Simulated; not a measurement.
## Atom list for Random alloy of the diamond Si-C (dilute carbon) line, x = 0.0781 (64 atoms)

Diamond Si-C (dilute carbon): 64 atoms, 5 of 64 Si sites given to C at random, cell and internal coordinates interpolated linearly between the end members (Vegard's rule); not relaxed, displaced by a Gaussian of 0.02 Å. Lattice constants are starting values near those of PBE.

Calculated values (Kohn-Sham DFT, HSE06, PAW (set soft_2), localised support functions (medium); Γ point, fermi-dirac smearing of 0.05 eV) for the geometry as built.

Cell vectors (Å):

```
10.642 0.000 0.000
0.000 10.642 0.000
0.000 0.000 10.642
```

Positions (Å):

```
1 Si 0.032 10.630 10.631
2 Si 1.309 1.348 1.284
3 Si 0.035 2.645 2.667
4 Si 1.325 4.020 3.949
5 Si 2.654 10.634 2.683
6 Si 3.969 1.327 3.973
7 Si 2.661 2.672 10.620
8 Si 4.014 4.009 1.340
9 Si 0.018 10.628 5.318
10 Si 1.311 1.325 6.662
11 Si 10.628 2.652 7.968
12 Si 1.313 3.977 9.311
13 Si 2.638 0.005 8.015
14 Si 4.005 1.326 9.294
15 Si 2.646 2.694 5.322
16 Si 3.978 3.994 6.693
17 Si 0.002 5.333 0.006
18 Si 1.323 6.628 1.323
19 Si 10.638 7.993 2.677
20 Si 1.349 9.317 4.008
21 Si 2.645 5.346 2.671
22 Si 3.985 6.661 3.989
23 Si 2.683 8.012 0.044
24 Si 3.963 9.283 1.320
25 Si 0.003 5.338 5.327
26 Si 1.290 6.645 6.668
27 Si 0.005 7.997 7.977
28 Si 1.326 9.315 9.320
29 Si 2.664 5.323 7.968
30 Si 3.998 6.654 9.334
31 Si 2.684 7.985 5.313
32 Si 3.978 9.320 6.653
33 Si 5.314 0.001 10.629
34 Si 6.665 1.321 1.355
35 Si 5.329 2.672 2.639
36 Si 6.655 4.005 3.972
37 Si 7.976 0.001 2.633
38 Si 9.318 1.347 3.973
39 Si 7.988 2.634 10.641
40 C 9.279 4.013 1.338
41 Si 5.320 10.626 5.346
42 Si 6.690 1.293 6.676
43 Si 5.353 2.667 7.957
44 C 6.668 3.987 9.299
45 Si 7.957 0.011 7.997
46 Si 9.299 1.341 9.289
47 Si 7.997 2.661 5.317
48 Si 9.310 4.008 6.666
49 Si 5.332 5.324 0.002
50 Si 6.663 6.656 1.344
51 Si 5.315 7.933 2.681
52 Si 6.695 9.320 3.989
53 C 7.979 5.319 2.661
54 Si 9.289 6.641 3.971
55 Si 7.986 7.975 0.010
56 C 9.308 9.331 1.334
57 C 5.365 5.283 5.308
58 Si 6.669 6.702 6.646
59 Si 5.322 7.977 8.008
60 Si 6.645 9.325 9.305
61 Si 7.956 5.327 7.991
62 Si 9.337 6.649 9.299
63 Si 7.993 7.986 5.327
64 Si 9.310 9.335 6.658
```

Predict the forces and charges.

Columns: atom, q, fx, fy, fz (forces in eV/Å, q the Löwdin charge in e).

```
1 0.23 -2.686 -1.352 1.666
2 0.02 0.555 -0.255 0.488
3 0.23 -2.137 1.898 -1.759
4 0.04 -0.087 -0.146 0.652
5 0.04 -0.236 0.231 -0.751
6 0.04 0.521 0.335 0.567
7 0.04 0.383 -0.001 0.156
8 0.03 -0.489 -0.090 -0.277
9 0.04 -0.330 0.348 -0.064
10 0.04 0.320 0.152 -0.183
11 0.04 0.050 0.215 0.088
12 0.03 0.030 0.073 -0.122
13 0.04 0.227 0.104 -0.541
14 0.03 0.010 0.431 0.127
15 0.03 0.062 -0.311 -0.101
16 0.22 2.124 1.374 -2.314
17 0.24 -1.972 -1.950 1.557
18 0.03 -0.082 0.782 0.178
19 0.23 -1.689 1.485 -1.988
20 0.03 -0.232 -0.265 -0.188
21 0.03 0.520 -0.135 -0.210
22 0.22 1.757 -2.181 1.923
23 0.04 -0.837 -0.914 -0.879
24 0.03 0.933 0.734 0.827
25 0.03 -0.369 -0.270 -0.438
26 0.05 0.842 0.414 -0.371
27 0.05 -0.149 0.069 0.080
28 0.03 0.251 -0.535 0.136
29 0.03 -0.320 0.403 0.567
30 0.03 -0.209 0.000 -0.093
31 0.03 -0.439 -0.368 0.522
32 0.04 0.031 -0.171 0.502
33 0.04 0.008 -0.050 0.395
34 0.02 -0.352 0.198 -0.682
35 0.03 -0.113 -0.110 0.446
36 0.45 0.169 3.247 0.278
37 0.25 2.449 -1.790 -1.387
38 0.03 0.076 -0.411 -0.041
39 0.43 -0.273 4.027 0.169
40 -0.50 0.132 -0.177 -0.110
41 0.03 0.090 0.384 -0.501
42 0.04 -0.543 0.789 -0.717
43 0.23 1.695 1.591 1.996
44 -0.65 -0.040 -0.024 0.052
45 0.05 0.543 -0.408 0.121
46 0.01 0.420 -0.291 0.433
47 0.02 -0.212 0.198 0.066
48 0.03 -0.158 -0.077 -0.145
49 0.22 2.010 -1.775 -1.704
50 0.24 1.902 -2.097 1.512
51 0.02 0.393 0.771 -0.062
52 0.03 -0.702 -0.296 -0.058
53 -0.51 -0.107 0.089 0.055
54 0.24 -1.554 -1.746 -1.675
55 0.23 1.888 1.856 1.526
56 -0.65 0.045 -0.089 -0.015
57 -0.65 -0.152 0.425 -0.108
58 0.22 -1.947 -2.378 -1.351
59 0.03 -0.263 0.094 -0.453
60 0.03 0.163 -0.312 0.441
61 0.24 -1.666 -1.761 1.672
62 0.01 -0.439 0.102 0.350
63 0.02 0.157 0.031 -0.331
64 0.03 0.026 -0.113 0.067
```

No search was made for states that the support functions could have missed. Only the Γ point is sampled, in a cell whose shortest periodic width is 11 Å. The Löwdin charges lack the electrons that the projection spills, 0.040 e an atom on average.

The r.m.s. force component is 0.997 eV/Å; the longest force, 4.04 eV/Å, acts on Si39.

Run time: 6 min on 4 threads of Intel Xeon Platinum 8581C at 2.10GHz (Emerald Rapids), shared host (SCF and DOS, HSE06, medium-accuracy support functions, Si59C5, 64 atoms, k-mesh 1×1×1, cutoff 420 eV).

[Logs are printed without paths, hosts, clocks, repeated set-up lines and the standing remarks that a program may print on its own settings, such as how far it seeks lower states.]

[Hosts, paths, dates, database ids (printed as entryN), source tags and the programs' standing remarks are cut or masked in the printed files.]
